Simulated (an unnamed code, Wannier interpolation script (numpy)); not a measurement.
# honeycomb SnPb sheet capped with I on both sides: intrinsic spin Hall effect

How well does honeycomb SnPb sheet capped with I on both sides turn a charge current into a spin current?

Method: PBE, plane waves, spinors with spin–orbit coupling; Wannier interpolation on the unnamed code's states.

### 1. The structure

The cell holds 4 atoms: 1 Sn, 1 Pb and 2 I. Cell: a = 5.067 Å, b = 5.067 Å, c = 19.230 Å, α = 90.0°, β = 90.0°, γ = 120.0°. own sheet built from covalent radii, 13 A of vacuum; start for a relaxation. Vacuum lies along c.

Coordinates:

```cif
data_structure
_symmetry_space_group_name_H-M 'P 1'
_symmetry_Int_Tables_number 1
_cell_length_a 5.0670
_cell_length_b 5.0670
_cell_length_c 19.2300
_cell_angle_alpha 90.000
_cell_angle_beta 90.000
_cell_angle_gamma 120.000
_cell_volume 427.57
loop_
_atom_site_label
_atom_site_type_symbol
_atom_site_fract_x
_atom_site_fract_y
_atom_site_fract_z
_atom_site_occupancy
Sn1 Sn 0.33333 0.66667 0.51651 1
Pb2 Pb 0.66667 0.33333 0.48531 1
I3 I 0.33333 0.66667 0.66108 1
I4 I 0.66667 0.33333 0.33710 1
```

 

### 2. Coarse relaxation

The built sheet is only a guess, so atoms and in-plane cell are relaxed first, cheaply: no spin–orbit coupling and a coarse mesh. The height of the cell is held.

input.yaml reads:

```yaml
crystal:
  lattice:
    - [5.066998, 0.0, 0.0]
    - [-2.533499, 4.388149, 0.0]
    - [0.0, 0.0, 19.23]
  atoms:
    - { symbol: Sn, position: [0.33333333, 0.66666667, 0.51651066] }
    - { symbol: Pb, position: [0.66666667, 0.33333333, 0.48530941] }
    - { symbol: I, position: [0.33333333, 0.66666667, 0.66107644] }
    - { symbol: I, position: [0.66666667, 0.33333333, 0.33710348] }
kpoints:
  mp_grid: { grid: [4, 4, 1] }
scf:
  occupations: { method: fermi_dirac, width: 0.05 }
  max_iter: 100
hamiltonian:
  xc: pbe
relax:
  adjacent_minimum: "off"
  f_tol: 0.05
  max_steps: 40
  cell: { fix: [c, alpha, beta] }
```

Run with:

```bash
dft run input.yaml --threads 4 --pin off --max-ram 10240MiB --backend cpu --events-out ev --progress --plain --runs-dir out
```

Numbers of over 12 decimals in the logs are rounded to 6 here.

Output:

```text
Engine: dft, aarch64-unknown-linux-gnu
Pseudopotentials: kind: paw
Pseudopotential: Sn, paw, valence charge 14, recommended cutoff 420 eV (normal), Sn.paw
Pseudopotential: Pb, paw, valence charge 14, recommended cutoff 420 eV (normal), Pb.paw
Pseudopotential: I, paw, valence charge 17, recommended cutoff 420 eV (normal), I.paw
Functional definition: PBE
  parameter kappa = 0.804
[...]
cell:  # Å, volume = 441.6234 Å³
    - [5.149571, 0, 0]
    - [-2.574786, 4.459660, 0]
    - [0, 0, 19.23]
  atoms:
    - { symbol: Sn, position: [0.333333, 0.666667, 0.517993] }
    - { symbol: Pb, position: [0.666667, 0.333333, 0.484085] }
    - { symbol: I, position: [0.333333, 0.666667, 0.661062] }
    - { symbol: I, position: [0.666667, 0.333333, 0.336861] }
[key lines of the parts left out:]
SCF converged after 9 iterations
Free energy (F): -32957.110169 eV
Fermi energy:    -1.410992 eV
P = ⅓ Tr σ = 0.0012 GPa (0.012 kbar)
```

Elapsed: 8.7 s, on 4 threads of Arm Neoverse V2, shared host; peak memory 0.72 GiB.

Step by step:

| step | energy less that of the first step (eV) | largest force component (eV/Å) | pressure (GPa) | volume (Å³) |
| --- | --- | --- | --- | --- |
| 1 | 0.0000 | 0.3341 | 0.09 | 427.57 |
| 2 | -0.0108 | 0.0941 | -0.03 | 433.91 |
| 3 | -0.0177 | 0.0777 | 0.10 | 436.51 |
| 4 | -0.0190 | 0.0207 | 0.04 | 438.45 |
| 5 | -0.0195 | 0.0064 | 0.00 | 441.62 |
| 6* | -0.0200 | 0.0066 | 0.00 | 441.62 |

Relaxation steps marked * repeat the geometry before them on a plane-wave basis chosen anew for their cell, so energy and pressure can jump there.

Forces are held to the 6 operations that the run works with; a distortion that breaks them can't arise in this run.

| cell as run | before | after | change |
| --- | --- | --- | --- |
| a (Å) | 5.067 | 5.150 | +1.6 % |
| b (Å) | 5.067 | 5.150 | +1.6 % |

The atoms that moved most (Å, along periodic axes as changes of fractional coordinates times the final cell, across vacuum about the mean position):

| atom | dx | dy | dz | length |
| --- | --- | --- | --- | --- |
| Sn1 | 0.000 | 0.000 | 0.028 | 0.028 |
| Pb2 | 0.000 | 0.000 | -0.024 | 0.024 |

Final coordinates:

```xyz
4
Lattice="5.1496 0.0000 0.0000 -2.5748 4.4597 0.0000 0.0000 0.0000 19.2300" Properties=species:S:1:pos:R:3
Sn    0.0000    2.9731    9.9610
Pb    2.5748    1.4866    9.3089
I     0.0000    2.9731   12.7122
I     2.5748    1.4866    6.4778
```

### 3. Relaxation

A finer mesh and a tighter force limit carry the relaxation on; a new start also renews the basis for the changed cell.

input.yaml reads:

```yaml
crystal:
  lattice:
    - [5.1495713334, 0.0, 0.0]
    - [-2.5747856667, 4.4596595934, 0.0]
    - [0.0, 0.0, 19.23]
  atoms:
    - { symbol: Sn, position: [0.3333333333, 0.6666666667, 0.5179926433] }
    - { symbol: Pb, position: [0.6666666667, 0.3333333333, 0.4840845078] }
    - { symbol: I, position: [0.3333333333, 0.6666666667, 0.6610616453] }
    - { symbol: I, position: [0.6666666667, 0.3333333333, 0.3368611937] }
kpoints:
  mp_grid: { grid: [6, 6, 1] }
scf:
  occupations: { method: fermi_dirac, width: 0.05 }
  max_iter: 100
hamiltonian:
  xc: pbe
relax:
  adjacent_minimum: "off"
  f_tol: 0.01
  max_steps: 60
  cell: { fix: [c, alpha, beta] }
```

Output:

```text
[...]
Crystal: 4 atoms, lattice volume = 441.623 Å³
Basis set: ecut = 420 eV, 8723 PW (Γ), exchange–correlation on 72×72×270 points (8 copies of the dense FFT grid, shifted against one another)
Bands: 38, of which v1, the nominal top of the filled ones, is band 31 counted from 1 (30 counted from 0)
Symmetry: 6 space group operations
[...]
k-points: 7 of 36 (time reversal used)
[...]
--- Relaxed structure (4 steps of the walk, 4 accepted, 1 SCFs on fresh bases) ---
[...]
cell:  # Å, volume = 439.5930 Å³
    - [5.137720, 0, 0]
    - [-2.568860, 4.449396, 0]
    - [0, 0, 19.23]
  atoms:
    - { symbol: Sn, position: [0.333333, 0.666667, 0.518602] }
    - { symbol: Pb, position: [0.666667, 0.333333, 0.483462] }
    - { symbol: I, position: [0.333333, 0.666667, 0.661483] }
    - { symbol: I, position: [0.666667, 0.333333, 0.336453] }
[key lines of the parts left out:]
SCF converged after 6 iterations
Free energy (F): -32957.136844 eV
Fermi energy:    -1.373484 eV
P = ⅓ Tr σ = -0.0074 GPa (-0.074 kbar)
```

It took 9 s on 4 threads; peak memory 0.79 GiB; 34 s of CPU time.

Relaxation path:

| step | energy less that of the first step (eV) | largest force component (eV/Å) | pressure (GPa) | volume (Å³) |
| --- | --- | --- | --- | --- |
| 1 | 0.0000 | 0.0410 | -0.02 | 441.62 |
| 2 | -0.0001 | 0.0214 | -0.04 | 440.28 |
| 3 | -0.0006 | 0.0169 | -0.01 | 440.13 |
| 4 | -0.0007 | 0.0051 | -0.01 | 439.59 |
| 5* | -0.0006 | 0.0050 | -0.01 | 439.59 |

Relaxation steps marked * repeat the geometry before them on a plane-wave basis chosen anew for their cell, so energy and pressure can jump there.

The run keeps the 6 symmetry operations that it works with, so distortions that break them were not tested.

| cell as run | before | after | change |
| --- | --- | --- | --- |
| a (Å) | 5.150 | 5.138 | -0.2 % |
| b (Å) | 5.150 | 5.138 | -0.2 % |

The atoms that moved most (Å, along periodic axes as changes of fractional coordinates times the final cell, across vacuum about the mean position):

| atom | dx | dy | dz | length |
| --- | --- | --- | --- | --- |
| Pb2 | 0.000 | 0.000 | -0.012 | 0.012 |
| Sn1 | 0.000 | 0.000 | 0.012 | 0.012 |
| I3 | 0.000 | 0.000 | 0.008 | 0.008 |
| I4 | 0.000 | 0.000 | -0.008 | 0.008 |

The relaxed structure:

```cif
data_structure
_symmetry_space_group_name_H-M 'P 1'
_symmetry_Int_Tables_number 1
_cell_length_a 5.1377
_cell_length_b 5.1377
_cell_length_c 19.2300
_cell_angle_alpha 90.000
_cell_angle_beta 90.000
_cell_angle_gamma 120.000
_cell_volume 439.59
loop_
_atom_site_label
_atom_site_type_symbol
_atom_site_fract_x
_atom_site_fract_y
_atom_site_fract_z
_atom_site_occupancy
Sn1 Sn 0.33333 0.66667 0.51860 1
Pb2 Pb 0.66667 0.33333 0.48346 1
I3 I 0.33333 0.66667 0.66148 1
I4 I 0.66667 0.33333 0.33645 1
```

The relaxations use PAW potentials, the runs below norm-conserving ones.

### 4. SCF on spinors

Without spin–orbit coupling the spin Hall conductivity of a non-magnetic crystal vanishes, so the run uses two-component states. It also sets the energy scale for the windows of the Wannier step. A path through the zone is solved too, as a test for the model.

input.yaml reads:

```yaml
crystal:
  lattice:
    - [5.137720183, 0.0, 0.0]
    - [-2.5688600915, 4.449396196, 0.0]
    - [0.0, 0.0, 19.23]
  atoms:
    - { symbol: Sn, position: [0.3333333333, 0.6666666667, 0.5186015679] }
    - { symbol: Pb, position: [0.6666666667, 0.3333333333, 0.4834619501] }
    - { symbol: I, position: [0.3333333333, 0.6666666667, 0.6614833423] }
    - { symbol: I, position: [0.6666666667, 0.3333333333, 0.3364531299] }
kpoints:
  mp_grid: { grid: [5, 5, 1] }
  band_path:
    path:
      - [0.0, 0.0, 0.0]
      - [0.5, 0.0, 0.0]
      - [0.3333333333, 0.3333333333, 0.0]
      - [0.0, 0.0, 0.0]
    npoints: 15
scf:
  occupations: { method: fermi_dirac, width: 0.05 }
  n_extra_bands: 12
  max_iter: 120
  mixing: { algorithm: msr1, beta: 0.5 }
hamiltonian:
  xc: pbe
  pseudopotentials: { kind: nc_fr }
magnetization:
  noncollinear: true
  spin_orbit: true
basis:
  ecutwfc: 780.0
output:
  write_bands: true
  eigenvalues: true
checkpoint:
  write: ck
```

Output:

```text
Warning: basis.ecutwfc = 780 eV is below the records' recommended 979.609905 eV, and the density's cutoff is lower with it unless basis.ecutrho_ratio is high enough to keep the records' density cutoff: compare with a run at a higher cutoff
[...]
non-collinear run that drives no moment, with spin-orbit: no starting moment large enough to seed its density (crystal.atoms[].spin), no starting occupations that ask for one, no magnetisation constraint and no magnetic field, so the semilocal B_xc is pinned to zero
Crystal: 4 atoms, lattice volume = 439.593 Å³
Basis set: ecut = 780 eV, 21753 PW (Γ)
Bands: 54, of which v1, the nominal top of the filled ones, is band 42 counted from 1 (41 counted from 0)
Symmetry: 6 space group operations + 6 with time reversal
[...]
k-points: 5 of 25 (time reversal used)
Projection manifold: j_resolved (fully-relativistic pseudo-atomic orbitals)
[...]
SCF iter   1: F=—  HF=-4760.968605 eV  |F-HF|=—  |Δ(HF+E_count)|=         —  Δρ=9.90e-3  dr2=1.31e0  dr2_m=0.00e0 (ungated)  ethr=3.10e-3  |M|=0.00e0 ∫|m|=0.00e0 μB  |m|>n=0.0e0 m-floor=0.0e0 τ_xc=0.0e0  β_m=0.50  ⟨swp⟩=10.8  Hψ=1544  notcnv=0  defer=2
[...]
spin=Noncollinear: Resta preconditioning applied to the charge; magnetization (m_x, m_y, m_z) channels mix plain (no charge-response kernel on spin).
SCF iter   2: F=—  HF=-4760.707221 eV  |F-HF|=—  |Δ(HF+E_count)|=   2.61e-1  Δρ=5.18e-3  dr2=2.23e-1  dr2_m=0.00e0 (ungated)  ethr=3.10e-3  |M|=0.00e0 ∫|m|=0.00e0 μB  |m|>n=0.0e0 m-floor=0.0e0 τ_xc=0.0e0  β_m=0.52  ⟨swp⟩=3.2  Hψ=431  notcnv=0  defer=24
[...]
SCF iter  10: F=-4760.690723 eV  HF=-4760.690723 eV  |F-HF|=1.13e-8  |Δ(HF+E_count)|=   1.54e-7  Δρ=1.51e-6  dr2=1.42e-8  dr2_m=0.00e0 (ungated)  ethr=2.38e-10  |M|=0.00e0 ∫|m|=0.00e0 μB  |m|>n=0.0e0 m-floor=0.0e0 τ_xc=0.0e0  ⟨swp⟩=4.0  Hψ=668  notcnv=0
SCF 1 converged in 10 iterations: F = -4760.690723 eV  dr2 = 1.42e-8
NSCF: frozen V_eff on 46 k-points
SCF converged after 10 iterations
Magnetization: |M| = 0.0000 μB,  M = (+0.0000, +0.0000, +0.0000) μB
Absolute magnetization: 0.0000 μB (∫|m|)
  site 0: m = (+0.0000, +0.0000, +0.0000) μB, |m| = 0.0000 μB  (R = 1.13 Å)
  site 1: m = (+0.0000, +0.0000, +0.0000) μB, |m| = 0.0000 μB  (R = 1.17 Å)
  site 2: m = (+0.0000, +0.0000, +0.0000) μB, |m| = 0.0000 μB  (R = 1.13 Å)
  site 3: m = (+0.0000, +0.0000, +0.0000) μB, |m| = 0.0000 μB  (R = 1.17 Å)
Free energy (F): -4760.690723 eV
[...]
Internal energy: -4760.690387 eV  (E = F + TS)
E sigma→0 (E₀):  -4760.690555 eV
Entropy (-TS):   -0.000337 eV (-0.084 meV/atom)
Fermi energy:    -1.548030 eV
[...]
--- Band table (eV; the first three rows and the last of 5) ---
  k-point 0: bands = [... 38 lower, -2.4222, -2.4222, -1.9691, -1.9691, -1.2847, -1.2847, 0.1205, 0.1205, ... 8 higher]
  k-point 1: bands = [... 38 lower, -2.5643, -2.5517, -1.9286, -1.8812, -1.0706, -1.0626, 0.3466, 0.3705, ... 8 higher]
  k-point 2: bands = [... 38 lower, -2.7528, -2.7462, -2.0893, -2.0774, -1.0190, -1.0182, 0.7416, 0.8034, ... 8 higher]
  k-point 4: bands = [... 38 lower, -2.9720, -2.7220, -2.4490, -2.3352, -0.1264, 0.0647, 0.9465, 1.1771, ... 8 higher]
```

Wall time 1.9 min (4 threads); peak memory 4.3 GiB.

Reading the cycles: dr2 is the Hartree energy of the density residual (eV), the measure of convergence; HF is the Harris–Foulkes estimate of the energy, which meets the free energy F at convergence.

This step gave:

- Fermi energy: -1.548 eV
- gap, the smaller of mesh and path: 0.553 eV

The run, held to time reversal, converged; its Fermi energy lies at -1.55 eV on this program's zero.

The cutoff lies under the one recommended for these potentials, to save time; total energies need not be converged at it.

### 5. Topological invariants

The run restarts from the converged density, follows the filled states over planes of the zone, and reads parities where the symmetry of the state allows it.

Edit input.yaml of step 4 so:

```diff
@@ -12,9 +12,2 @@
   mp_grid: { grid: [5, 5, 1] }
-  band_path:
-    path:
-      - [0.0, 0.0, 0.0]
-      - [0.5, 0.0, 0.0]
-      - [0.3333333333, 0.3333333333, 0.0]
-      - [0.0, 0.0, 0.0]
-    npoints: 15
 scf:
@@ -32,6 +25,5 @@
   ecutwfc: 780.0
+checkpoint:
+  read: ck
 output:
-  write_bands: true
-  eigenvalues: true
-checkpoint:
-  write: ck
+  topological_invariants: true
```

Output:

```text
[...]
Crystal: 4 atoms, lattice volume = 439.593 Å³
Basis set: ecut = 780 eV, 21753 PW (Γ)
Bands: 54, of which v1, the nominal top of the filled ones, is band 42 counted from 1 (41 counted from 0)
Symmetry: 6 space group operations + 6 with time reversal
[...]
k-points: 5 of 25 (time reversal used)
[...]
--- Topological invariants of the lowest 42 bands, as many as the electrons (of this functional, at the state reached) ---
  two sampled axes: the sheet's index is ν = 1
  bands 42 and 43 are separated throughout the plane, as estimated from the states at the SCF's k-points
  smallest direct gap kept (no minimum is searched for): 0.5990 eV, known to 8.6e-4 eV, at k = (0.0646, 0.0646, 0.0000) in reciprocal vectors
  plane       ν
  k3 = 0      1
[key lines of the parts left out:]
Converged-ψ floor refinement (derivative, response, wavefunction or occupation consumer): ⟨swp⟩=8.8  Hψ=2257  notcnv=0
SCF converged after 3 iterations
Magnetization: |M| = 0.0000 μB,  M = (+0.0000, +0.0000, +0.0000) μB
Free energy (F): -4760.690723 eV
Fermi energy:    -1.548044 eV
```

It took 68 s on 4 threads; peak memory 3.8 GiB.

Planes of the zone:

| normal | place | result |
| --- | --- | --- |
| b3 | centre | ν = 1 |

The Z₂ index is 1: the filled bands are those of a quantum spin Hall system, with protected edge states across the direct gap.

### 6. The Wannier set

The dense sums are done on a tight-binding model made from this coarse mesh. The frozen window covers the Fermi energy, where the model has to be best; the outer window reaches high to give the trial orbitals states to project on.

Trial orbitals: Sn 5s, Sn 5p, Pb 6s, Pb 6p, I 5s and I 5p (32 spinor functions). The windows are counted from the Fermi energy of the run before: outer to 10.3 eV above it, frozen to 3.3 eV.

Edit input.yaml of step 5 so:

```diff
@@ -27,3 +27,14 @@
   read: ck
+  post_process_only: true
 output:
-  topological_invariants: true
+  wannier:
+    kmesh: [3, 3, 1]
+    projections:
+      - { species: Sn, l: s, shell: 5 }
+      - { species: Sn, l: p, shell: 5 }
+      - { species: Pb, l: s, shell: 6 }
+      - { species: Pb, l: p, shell: 6 }
+      - { species: I, l: s, shell: 5 }
+      - { species: I, l: p, shell: 5 }
+    seedname: w
+    disentanglement: { window: [-13.96, 8.73], frozen_window: [-13.96, 1.72] }
```

Output:

```text
[...]
Crystal: 4 atoms, lattice volume = 439.593 Å³
Basis set: ecut = 780 eV, 21753 PW (Γ)
Bands: 54, of which v1, the nominal top of the filled ones, is band 42 counted from 1 (41 counted from 0)
Symmetry: 6 space group operations + 6 with time reversal
[...]
k-points: 5 of 25 (time reversal used)
Projection manifold: j_resolved (fully-relativistic pseudo-atomic orbitals)
[...]
SCF 1: post-processed at a frozen density
[...]
WARN: eigensolver did not converge (k=0): 4 band(s) unlocked after 20 sweeps at ethr=1.10e-12 eV (storage-precision floor; scheduled 1.00e-12 eV) (lowest unlocked band 50, counted from 0; max residual 1.64e-4 eV among the unlocked bands, 1.64e-4 eV over every band; other slots of this pass that fall short are told together in one closing line; warning suppressed until the next SCF loop or pass starts)
WARN: eigensolver did not converge in 5 slots of this pass, the one above among them; of largest residual over every band (k=2): 2 band(s) unlocked (lowest unlocked band 52, counted from 0; max residual 7.88e-4 eV among the unlocked bands, 7.88e-4 eV over every band); of lowest unlocked band (k=0): band 50
the Wannier pass solved 5 of the 9 points of its mesh, and has the states at the others by symmetry: states obtained by the crystal's operations at points that were solved too leave a residual of 1.63e-13 eV (read by the count's bands and the next), within 6.67e-6 eV
[...]
post-processed at a frozen density (a non-self-consistent diagonalisation pass)
Frozen density: held to its close (this run's Kohn–Sham map moves it by 1.011 times the closing residual that it is held to, a close tighter than 2.5e-8 e/Å³ being held as that figure; up to 4 times is held)
Magnetization: |M| = 0.0000 μB,  M = (+0.0000, +0.0000, +0.0000) μB
Absolute magnetization: 0.0000 μB (∫|m|)
  site 0: m = (+0.0000, +0.0000, +0.0000) μB, |m| = 0.0000 μB  (R = 1.13 Å)
  site 1: m = (+0.0000, +0.0000, +0.0000) μB, |m| = 0.0000 μB  (R = 1.17 Å)
  site 2: m = (+0.0000, +0.0000, +0.0000) μB, |m| = 0.0000 μB  (R = 1.13 Å)
  site 3: m = (+0.0000, +0.0000, +0.0000) μB, |m| = 0.0000 μB  (R = 1.17 Å)
Free energy (F): -4760.690723 eV
[...]
Internal energy: -4760.690387 eV  (E = F + TS)
E sigma→0 (E₀):  -4760.690555 eV
Entropy (-TS):   -0.000337 eV (-0.084 meV/atom)
Fermi energy:    -1.548030 eV
[...]
--- Band table (eV; the first three rows and the last of 5) ---
  k-point 0: bands = [... 38 lower, -2.4222, -2.4222, -1.9691, -1.9691, -1.2847, -1.2847, 0.1205, 0.1205, ... 8 higher]
  k-point 1: bands = [... 38 lower, -2.5643, -2.5517, -1.9286, -1.8812, -1.0706, -1.0626, 0.3466, 0.3705, ... 8 higher]
  k-point 2: bands = [... 38 lower, -2.7528, -2.7462, -2.0893, -2.0774, -1.0190, -1.0182, 0.7416, 0.8034, ... 8 higher]
  k-point 4: bands = [... 38 lower, -2.9720, -2.7220, -2.4490, -2.3352, -0.1264, 0.0647, 0.9465, 1.1771, ... 8 higher]
```

Elapsed: 2.6 min, on 4 threads; peak memory 4.7 GiB; 10 min of CPU time.

The run warns that some states missed the solver's threshold; the test on the path below shows whether that reached the model.

The run wrote the overlaps, projections and energies for the next step.

(Part 1 of 2 ends here.)

[Logs and program files are shortened in this print: banners, set-up blocks, solver, clock and traceback lines can be left out without a mark of their own.]

[Logs are printed without paths, hosts, clocks, repeated set-up lines and the standing remarks that a program may print on its own settings, such as how far it seeks lower states.]

[Hosts, paths, dates, database ids (printed as entryN), source tags and the programs' standing remarks are cut or masked in the printed files.]

[Where a cell is said to come from a database of computed structures, the database is the Materials Project.]

[Lattice constants of own cells that a recipe calls measured were typed without a cited source.]
